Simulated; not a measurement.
**Simulated STM of 1T-TiO2 on Ti(0001)**

What would an STM show on 1T-TiO2 on Ti(0001) at several biases?

Program: an electronic-structure code. Level of theory: plane-wave DFT, PBE-D3(BJ), built-in PAW, in the first sound run; inputs show where later runs differ. Results are calculated unless marked as measured.

### 1. The starting structure

The cell holds 7 atoms: 5 Ti and 2 O. Cell: a = 2.990 Å, b = 2.990 Å, c = 28.788 Å, α = 90.0°, β = 90.0°, γ = 120.0°. Vacuum lies along c.

### 2. Relaxing the slab

The structure is relaxed first, because levels and dipoles at a surface follow the positions of the outer atoms.

input.yaml

```yaml
crystal:
  lattice:
    - [2.99, 0.0, 0.0]
    - [-1.495, 2.5894159573, 0.0]
    - [0.0, 0.0, 28.7880921231]
  atoms:
    - { symbol: Ti, position: [0.33333333, 0.66666667, 0.2952609698] }
    - { symbol: Ti, position: [0.0, 0.0, 0.3766244721] }
    - { symbol: Ti, position: [0.33333333, 0.66666667, 0.4579879745] }
    - { symbol: Ti, position: [0.0, 0.0, 0.5393514768] }
    - { symbol: O, position: [0.0, 0.0, 0.6192456216] }
    - { symbol: Ti, position: [0.33333333, 0.66666667, 0.6619923259] }
    - { symbol: O, position: [0.66666666, 0.33333334, 0.7047390302] }
kpoints:
  mp_grid: { grid: [11, 11, 1] }
hamiltonian:
  xc: pbe
  dispersion: d3bj
scf:
  occupations: { method: fermi_dirac, width: 0.1 }
  convergence: { dr2_threshold: 1.0e-08 }
efield:
  axis: 3
  dipole_correction: true
  ramp_position: 0.97
  ramp_width: 0.06
relax:
  f_tol: 0.015
  max_steps: 90
  constraints: [{ sites: [0, 1] }]
output:
  write_potential: true
  write_density: true
  volumetric_format: npy
```

Command:

```sh
dft run input.yaml --threads 4 --pin off --max-ram 6144MiB --backend cpu --events-out ev --progress --plain --runs-dir out
```

Numbers of over 12 decimals in the logs are rounded to 6 here.

The log of the run:

```text
Engine: dft, aarch64-unknown-linux-gnu
Pseudopotentials: kind: paw
Pseudopotential: Ti, paw, valence charge 12, recommended cutoff 420 eV (normal), Ti.paw
Pseudopotential: O, paw, valence charge 6, recommended cutoff 420 eV (normal), O.paw
Functional definition: PBE
  parameter kappa = 0.804
  parameter beta = 0.066725
  exchange = pbe_x(kappa = kappa, mu = beta*pi^2/3)
  correlation = pbe_c(beta = beta)
Crystal: 7 atoms, lattice volume = 222.888 Å³
Basis set: ecut = 420 eV, 4237 PW (Γ), exchange–correlation on 40×40×400 points (8 copies of the dense FFT grid, shifted against one another)
Bands: 44, of which v1, the nominal top of the filled ones, is band 36 counted from 1 (35 counted from 0)
Symmetry: 6 space group operations
Space group: P3m1 (ITA 156), of the structure as read, at distance tolerance 6.1e-5 Å
k-points: 16 of 121 (time reversal used)
Non-local potential: Ti, projectors of the file, l = 0: 3, l = 1: 2, l = 2: 3, l = 3: 1
Non-local potential: O, projectors of the file, l = 0: 2, l = 1: 2, l = 2: 1
PAW form: soft (Blöchl's): semilocal exchange-correlation on the pseudo side does not see the compensation charge
PAW one-centre angular grid: Ti, 590 points (default); XC on 64 Gauss nodes
PAW one-centre angular grid: O, 110 points (default); XC on 64 Gauss nodes
Initial density: superposition of atomic densities (neutral atoms: chi_scale 0, normalization atom), corrected by the library's trained network
Initial wavefunctions: pseudopotential atomic-orbital guess
Functional: x = pbe(κ = 0.804, μ = 0.219515), c = pbe(β = 0.066725)
SCF iter   1: F=—  HF=-13637.590937 eV  |F-HF|=—  |Δ(HF+E_count)|=         —  Δρ=6.13e-3  dr2=3.65e-1  ethr=1.77e-3  p=-0.141 e·Å  D=-1.15e-1 V/Å  ΔV_dip=3.30 eV  dr2_dipole=6.08e-2  V_vac-E_F(+/−)=7.30/3.99 eV  ⟨swp⟩=9.9  Hψ=3247  notcnv=0
efield: sawtooth ramp at fractional position 0.9700 (set: `efield.ramp_position`, or a place that a band, a saddle search or an elastic batch's reference lends), width 0.0600; the density the first Hamiltonian is built on has a dipole p = -0.141 e·Å; the dipole correction subtracts the counter field D = -1.15e-1 V/Å, which shifts the + side's vacuum level by +3.30 eV against the − side's; the planar-averaged density in the ramp window peaks in size at 6.7e-5 e/Å³
preconditioner: auto → LDOS  [metal: Δε(μ)=0.009 eV  Ē_g=5.294 eV  σ=0.100 eV  W_gap=0.02  n_scr=20 (ndim 8)  ℏωp=14.1 eV  f_vac=0.481  D(μ)=9.40/eV (n_scr^D=102)  β→1.0]
SCF iter   2: F=—  HF=-13637.585327 eV  |F-HF|=—  |Δ(HF+E_count)|=   5.61e-3  Δρ=4.04e-3  dr2=3.78e-2  ethr=5.07e-4  p=-0.125 e·Å  D=-1.02e-1 V/Å  ΔV_dip=2.93 eV  dr2_dipole=2.36e-4  V_vac-E_F(+/−)=7.23/4.30 eV  ⟨swp⟩=2.0  Hψ=1170  notcnv=0
SCF iter   3: F=—  HF=-13637.582439 eV  |F-HF|=—  |Δ(HF+E_count)|=   2.89e-3  Δρ=2.25e-3  dr2=1.50e-2  ethr=5.25e-5  p=-0.125 e·Å  D=-1.02e-1 V/Å  ΔV_dip=2.93 eV  dr2_dipole=2.08e-3  V_vac-E_F(+/−)=7.22/4.30 eV  ⟨swp⟩=2.9  Hψ=1083  notcnv=0
SCF iter   4: F=—  HF=-13637.580950 eV  |F-HF|=—  |Δ(HF+E_count)|=   1.49e-3  Δρ=6.82e-4  dr2=2.68e-3  ethr=2.08e-5  p=-0.124 e·Å  D=-1.01e-1 V/Å  ΔV_dip=2.91 eV  dr2_dipole=6.06e-4  V_vac-E_F(+/−)=7.23/4.32 eV  ⟨swp⟩=2.1  Hψ=871  notcnv=0
SCF iter   5: F=—  HF=-13637.580791 eV  |F-HF|=—  |Δ(HF+E_count)|=   1.59e-4  Δρ=1.99e-4  dr2=1.19e-4  ethr=3.72e-6  p=-0.124 e·Å  D=-1.00e-1 V/Å  ΔV_dip=2.89 eV  dr2_dipole=1.30e-5  V_vac-E_F(+/−)=7.23/4.34 eV  ⟨swp⟩=2.2  Hψ=941  notcnv=0
SCF iter   6: F=—  HF=-13637.580795 eV  |F-HF|=—  |Δ(HF+E_count)|=   4.49e-6  Δρ=4.76e-5  dr2=1.12e-5  ethr=1.66e-7  p=-0.123 e·Å  D=-1.00e-1 V/Å  ΔV_dip=2.88 eV  dr2_dipole=1.63e-7  V_vac-E_F(+/−)=7.23/4.34 eV  ⟨swp⟩=2.5  Hψ=1079  notcnv=0
SCF iter   7: F=—  HF=-13637.580864 eV  |F-HF|=—  |Δ(HF+E_count)|=   6.88e-5  Δρ=1.79e-5  dr2=1.79e-6  ethr=1.55e-8  p=-0.123 e·Å  D=-1.00e-1 V/Å  ΔV_dip=2.88 eV  dr2_dipole=7.86e-8  V_vac-E_F(+/−)=7.23/4.35 eV  ⟨swp⟩=2.4  Hψ=1250  notcnv=0
SCF iter   8: F=—  HF=-13637.580826 eV  |F-HF|=—  |Δ(HF+E_count)|=   3.76e-5  Δρ=6.63e-6  dr2=1.75e-7  ethr=2.49e-9  p=-0.123 e·Å  D=-9.99e-2 V/Å  ΔV_dip=2.88 eV  dr2_dipole=2.58e-9  V_vac-E_F(+/−)=7.23/4.35 eV  ⟨swp⟩=2.4  Hψ=1034  notcnv=0
SCF iter   9: F=—  HF=-13637.580826 eV  |F-HF|=—  |Δ(HF+E_count)|=   3.72e-8  Δρ=2.42e-6  dr2=1.97e-8  ethr=2.43e-10  p=-0.123 e·Å  D=-9.99e-2 V/Å  ΔV_dip=2.88 eV  dr2_dipole=8.60e-10  V_vac-E_F(+/−)=7.23/4.35 eV  ⟨swp⟩=3.2  Hψ=1559  notcnv=0
SCF iter  10: F=-13637.580826 eV  HF=-13637.580826 eV  |F-HF|=4.93e-9  |Δ(HF+E_count)|=   2.42e-8  Δρ=7.40e-7  dr2=1.62e-9  ethr=1.39e-11  p=-0.123 e·Å  D=-9.99e-2 V/Å  ΔV_dip=2.88 eV  dr2_dipole=1.63e-10  V_vac-E_F(+/−)=7.23/4.35 eV  ⟨swp⟩=10.8  Hψ=4996  notcnv=0
SCF 1 converged in 10 iterations: F = -13637.580826 eV  dr2 = 1.62e-9
  greatest PAW one-centre occupation: 0.999 electrons in one spin orbital (limit 2), on the Ti atom at site 5 (counted from 0), in its partial waves of l = 0
relax step   1: F+E_penalty+E_count = -13637.58082648 eV  Δ(F+E_penalty+E_count) = +0.000e0 eV  max|allowed force component| = 4.154e0 eV/Å  Δτ_max = 0.0000 Å  (10 SCF iters, accepted)
Initial density: handed on by an earlier stage of this run
Initial wavefunctions: those handed on with the density
iter 1 solved again at ethr=1.98e-3 eV; its pass at ethr=3.10e-3 eV (dr2=1.42e0 eV) is discarded
SCF iter   1: F=—  HF=-13638.353159 eV  |F-HF|=—  |Δ(HF+E_count)|=         —  Δρ=1.25e-2  dr2=1.27e0  ethr=1.98e-3  p=-0.123 e·Å  D=-9.99e-2 V/Å  ΔV_dip=2.88 eV  dr2_dipole=4.40e-1  V_vac-E_F(+/−)=7.19/4.31 eV  ⟨swp⟩=1.0  Hψ=2393  notcnv=0
efield: sawtooth ramp at fractional position 0.9700 (set: `efield.ramp_position`, or a place that a band, a saddle search or an elastic batch's reference lends), width 0.0600; the density the first Hamiltonian is built on has a dipole p = -0.123 e·Å; the dipole correction subtracts the counter field D = -9.99e-2 V/Å, which shifts the + side's vacuum level by +2.88 eV against the − side's; the planar-averaged density in the ramp window peaks in size at 4.9e-6 e/Å³
preconditioner: auto → LDOS  [metal: Δε(μ)=0.014 eV  Ē_g=5.465 eV  σ=0.100 eV  W_gap=0.04  n_scr=20 (ndim 8)  ℏωp=14.0 eV  f_vac=0.487  D(μ)=9.92/eV (n_scr^D=104)  β→1.0]
SCF iter   2: F=—  HF=-13638.277011 eV  |F-HF|=—  |Δ(HF+E_count)|=   7.61e-2  Δρ=8.39e-3  dr2=1.91e-1  ethr=1.77e-3  p=-0.066 e·Å  D=-5.36e-2 V/Å  ΔV_dip=1.54 eV  dr2_dipole=3.18e-4  V_vac-E_F(+/−)=5.90/4.36 eV  ⟨swp⟩=2.1  Hψ=1017  notcnv=0
[...]
SCF iter  10: F=-13638.545452 eV  HF=-13638.545452 eV  |F-HF|=3.20e-9  |Δ(HF+E_count)|=   3.26e-9  Δρ=6.36e-7  dr2=5.83e-9  ethr=1.39e-11  p=-0.047 e·Å  D=-3.79e-2 V/Å  ΔV_dip=1.09 eV  dr2_dipole=1.85e-9  V_vac-E_F(+/−)=5.43/4.34 eV  ⟨swp⟩=10.4  Hψ=4933  notcnv=0
SCF 3 converged in 10 iterations: F = -13638.545452 eV  dr2 = 5.83e-9
relax step   3: F+E_penalty+E_count = -13638.54545173 eV  Δ(F+E_penalty+E_count) = -2.930e-1 eV  max|allowed force component| = 6.288e-1 eV/Å  Δτ_max = 0.1945 Å  (10 SCF iters, accepted)
[...]
relax step   4: F+E_penalty+E_count = -13638.67710408 eV  Δ(F+E_penalty+E_count) = -1.317e-1 eV  max|allowed force component| = 2.704e-1 eV/Å  Δτ_max = 0.1947 Å  (10 SCF iters, accepted)
[...]
relax step   5: F+E_penalty+E_count = -13638.75364771 eV  Δ(F+E_penalty+E_count) = -7.654e-2 eV  max|allowed force component| = 9.197e-2 eV/Å  Δτ_max = 0.2000 Å  (11 SCF iters, accepted)
[...]
relax step   6: F+E_penalty+E_count = -13638.77488885 eV  Δ(F+E_penalty+E_count) = -2.124e-2 eV  max|allowed force component| = 3.750e-2 eV/Å  Δτ_max = 0.1952 Å  (10 SCF iters, accepted)
SCF iter   1: F=—  HF=-13638.778587 eV  |F-HF|=—  |Δ(HF+E_count)|=         —  Δρ=2.50e-3  dr2=1.04e-1  ethr=1.09e-3  p=-0.038 e·Å  D=-3.08e-2 V/Å  ΔV_dip=0.89 eV  dr2_dipole=1.09e-2  V_vac-E_F(+/−)=5.24/4.35 eV  ⟨swp⟩=2.6  Hψ=1249  notcnv=0
efield: sawtooth ramp at fractional position 0.9700 (set: `efield.ramp_position`, or a place that a band, a saddle search or an elastic batch's reference lends), width 0.0600; the density the first Hamiltonian is built on has a dipole p = -0.038 e·Å; the dipole correction subtracts the counter field D = -3.08e-2 V/Å, which shifts the + side's vacuum level by +0.89 eV against the − side's; the planar-averaged density in the ramp window peaks in size at 5.4e-6 e/Å³
preconditioner: auto → LDOS  [metal: Δε(μ)=0.005 eV  Ē_g=5.096 eV  σ=0.100 eV  W_gap=0.01  n_scr=20 (ndim 8)  ℏωp=13.6 eV  f_vac=0.513  D(μ)=10.71/eV (n_scr^D=116)  β→1.0]
SCF iter   2: F=—  HF=-13638.776241 eV  |F-HF|=—  |Δ(HF+E_count)|=   2.35e-3  Δρ=8.29e-4  dr2=5.75e-3  ethr=1.44e-4  p=-0.037 e·Å  D=-3.03e-2 V/Å  ΔV_dip=0.87 eV  dr2_dipole=2.61e-3  V_vac-E_F(+/−)=5.23/4.36 eV  ⟨swp⟩=1.1  Hψ=833  notcnv=0
SCF iter   3: F=—  HF=-13638.776086 eV  |F-HF|=—  |Δ(HF+E_count)|=   1.54e-4  Δρ=4.87e-4  dr2=4.98e-4  ethr=7.98e-6  p=-0.037 e·Å  D=-3.04e-2 V/Å  ΔV_dip=0.87 eV  dr2_dipole=1.08e-5  V_vac-E_F(+/−)=5.23/4.35 eV  ⟨swp⟩=2.0  Hψ=1217  notcnv=0
SCF iter   4: F=—  HF=-13638.775976 eV  |F-HF|=—  |Δ(HF+E_count)|=   1.10e-4  Δρ=1.17e-4  dr2=5.77e-5  ethr=6.92e-7  p=-0.038 e·Å  D=-3.05e-2 V/Å  ΔV_dip=0.88 eV  dr2_dipole=2.25e-9  V_vac-E_F(+/−)=5.23/4.35 eV  ⟨swp⟩=2.0  Hψ=1285  notcnv=0
SCF iter   5: F=—  HF=-13638.775810 eV  |F-HF|=—  |Δ(HF+E_count)|=   1.66e-4  Δρ=6.02e-5  dr2=1.89e-5  ethr=8.01e-8  p=-0.038 e·Å  D=-3.06e-2 V/Å  ΔV_dip=0.88 eV  dr2_dipole=8.37e-7  V_vac-E_F(+/−)=5.24/4.35 eV  ⟨swp⟩=2.2  Hψ=1199  notcnv=0
SCF iter   6: F=—  HF=-13638.775815 eV  |F-HF|=—  |Δ(HF+E_count)|=   4.80e-6  Δρ=2.48e-5  dr2=3.29e-6  ethr=2.63e-8  p=-0.038 e·Å  D=-3.07e-2 V/Å  ΔV_dip=0.88 eV  dr2_dipole=4.95e-7  V_vac-E_F(+/−)=5.24/4.35 eV  ⟨swp⟩=2.4  Hψ=969  notcnv=0
SCF iter   7: F=—  HF=-13638.775771 eV  |F-HF|=—  |Δ(HF+E_count)|=   4.35e-5  Δρ=5.78e-6  dr2=1.43e-7  ethr=4.57e-9  p=-0.038 e·Å  D=-3.07e-2 V/Å  ΔV_dip=0.88 eV  dr2_dipole=3.16e-8  V_vac-E_F(+/−)=5.24/4.35 eV  ⟨swp⟩=2.2  Hψ=1030  notcnv=0
SCF iter   8: F=-13638.775772 eV  HF=-13638.775772 eV  |F-HF|=2.61e-8  |Δ(HF+E_count)|=   1.40e-7  Δρ=1.40e-6  dr2=8.78e-9  ethr=1.39e-11  p=-0.038 e·Å  D=-3.07e-2 V/Å  ΔV_dip=0.88 eV  dr2_dipole=2.46e-9  V_vac-E_F(+/−)=5.24/4.35 eV  ⟨swp⟩=9.3  Hψ=5777  notcnv=0
SCF 7 converged in 8 iterations: F = -13638.775772 eV  dr2 = 8.78e-9
relax step   7: F+E_penalty+E_count = -13638.77577161 eV  Δ(F+E_penalty+E_count) = -8.828e-4 eV  max|allowed force component| = 8.784e-3 eV/Å  Δτ_max = 0.0245 Å  (8 SCF iters, accepted)
NSCF: frozen V_eff on 16 k-points
the band table was solved once a step of the walk had ended and its energy, with any forces and stress, was formed, with the checks that follow a solve (3423 applications of the Hamiltonian). They found nothing against the state; the energy, forces and stress were not computed again (output.eigenvalues in the input reference)
WARN: The output density's exchange-correlation potential varies sharply where the density is thin. Do not read a vacuum level from v_tot or v_xc, or from such a field of the output density. On a cell that repeats whose density bears no net charge and no dipole along the vacuum's axis use v_es (v_loc + v_h of the components); under efield.dipole_correction with no amplitude use v_es + v_field, which holds any externa [...]
SCF converged after 8 iterations
Free energy (F): -13638.775772 eV
Harris-Foulkes:  -13638.775772 eV  (|F-HF|=2.61e-8)
Internal energy: -13638.437846 eV  (E = F + TS)
E sigma→0 (E₀):  -13638.606809 eV
Entropy (-TS):   -0.337926 eV (-48.275 meV/atom)
Fermi energy:    3.275768 eV
Dipole field:    D = -0.030656 V/Å  (p = -0.037761 e·Å, saw-weighted, corrected)
Work function:   Φ+ = 5.2382 eV   Φ− = 4.3557 eV
Levels:          The Fermi level and band energies are counted from a zero that moves with the ramp; work functions are not
--- Per-component energies (eV) ---
  E_band       = -1510.906736
  E_kinetic    = 1711.373425
  E_local      = -94140.774246  (includes V_loc(G=0)·N_el)
  E_nonlocal   = 134.631439
  E_hartree    = 46252.626718
  E_xc         = -634.202040
  E_vxc        = -797.053208  (∫ρ·V_xc dr)
  E_paw        = -5552.853417  (= ΣΔE_a)
  E_vpaw       = -923.652905  (= ΣTr[D̂ρ^β])
  E_aug_tail   = 0.005550  (compensation charges beyond the density's cutoff)
  E_efield     = 0.000579  (sawtooth field / dipole correction)
  E_vefield    = -0.702644  (∫n·V_field dr)
  E_ewald      = 38593.358590
  E_disp       = -2.604444  (pairwise vdW)
  E_smearing   = -0.337926  (= −TS)
  E_closure    = -0.000000  (closes the sum)
  Σ components = -13638.775772   (vs F -13638.775772, Δ=0.00e0)
--- Forces (eV/Å), atoms counted from 1 ---
  atom   1  Ti     0.00000000     0.00000000     0.71724657
  atom   2  Ti     0.00000000    -0.00000000    -0.73097617
  atom   3  Ti     0.00000000     0.00000000     0.00595028
  atom   4  Ti     0.00000000    -0.00000000     0.00069448
  atom   5  O      0.00000000     0.00000000    -0.00204409
  atom   6  Ti     0.00000000    -0.00000000     0.00878388
  atom   7  O      0.00000000    -0.00000000     0.00028203
  max |Σ_I F_I| component: 6.30e-5 eV/Å
--- Band table (eV; the first three rows and the last of 16) ---
  k-point 0: bands = [... 32 lower, 3.2396, 3.4254, 3.4254, 3.5895, 3.7829, 3.7829, 3.9170, 3.9170, ... 4 higher]
  k-point 1: bands = [... 32 lower, 3.1785, 3.3612, 3.4642, 3.5509, 3.5545, 3.7208, 3.7862, 3.8958, ... 4 higher]
  k-point 2: bands = [... 32 lower, 2.8485, 2.9665, 3.1437, 3.3339, 3.4312, 3.5801, 3.8365, 3.8561, ... 4 higher]
  k-point 15: bands = [... 32 lower, 2.0758, 2.5890, 2.7240, 3.1557, 3.1997, 3.4516, 3.5245, 3.6359, ... 4 higher]
--- Relaxed structure (7 steps of the walk, 7 accepted, 0 SCFs on fresh bases) ---
  F+E_penalty+E_count = -13638.77577161 eV   max|allowed force component| = 8.784e-3 eV/Å
  atoms:
    - { symbol: Ti, position: [0.333333, 0.666667, 0.2952609698] }
    - { symbol: Ti, position: [-3.1720658023686045e-17, 2.03918516752818e-17, 0.3766244721] }
    - { symbol: Ti, position: [0.333333, 0.666667, 0.454367] }
    - { symbol: Ti, position: [-3.6826652711045114e-17, 2.0391851675281795e-17, 0.532186] }
    - { symbol: O, position: [-4.583636502099885e-17, 2.039185167528179e-17, 0.599438] }
    - { symbol: Ti, position: [0.333333, 0.666667, 0.639546] }
    - { symbol: O, position: [0.666667, 0.333333, 0.671679] }
```

Elapsed: 31 s, on 4 threads of Arm Neoverse V1, shared host; peak memory 0.6 GiB.

This run has no spin polarisation, although Ti can carry a moment.

Relaxation path:

```csv
step,energy less that of the first step (eV),largest force component (eV/Å)
1,0.0000,4.1542
2,-0.6716,1.8646
3,-0.9646,0.6288
4,-1.0963,0.2704
5,-1.1728,0.0920
6,-1.1941,0.0375
7,-1.1949,0.0088
```

The run keeps the 6 symmetry operations that it works with, so distortions that break them were not tested.

The atoms that moved most (Å):

```csv
atom,dx,dy,dz,length
O7,0.000,0.000,-0.952,0.952
Ti6,0.000,0.000,-0.646,0.646
O5,0.000,0.000,-0.570,0.570
Ti4,0.000,0.000,-0.206,0.206
Ti3,0.000,0.000,-0.104,0.104
```

This step gave:

| Item | Value |
| --- | --- |
| energy at zero smearing | -13638.6068 eV |
| work function, upper face | 5.238 eV |
| work function, lower face | 4.356 eV |
| dipole along the normal | -0.03776 e·Å |
| step between the vacuum levels | 0.8825 eV |

The relaxation took 7 steps and lowered the energy by 1.2 eV; the largest force on the free atoms ends at 0.0088 eV/Å.

The work function of the upper face is 5.24 eV.

[end of part 1 of 3]

[Logs are printed without paths, hosts, clocks, repeated set-up lines and the standing remarks that a program may print on its own settings, such as how far it seeks lower states.]

[Hosts, paths, dates, database ids (printed as entryN), source tags and the programs' standing remarks are cut or masked in the printed files.]
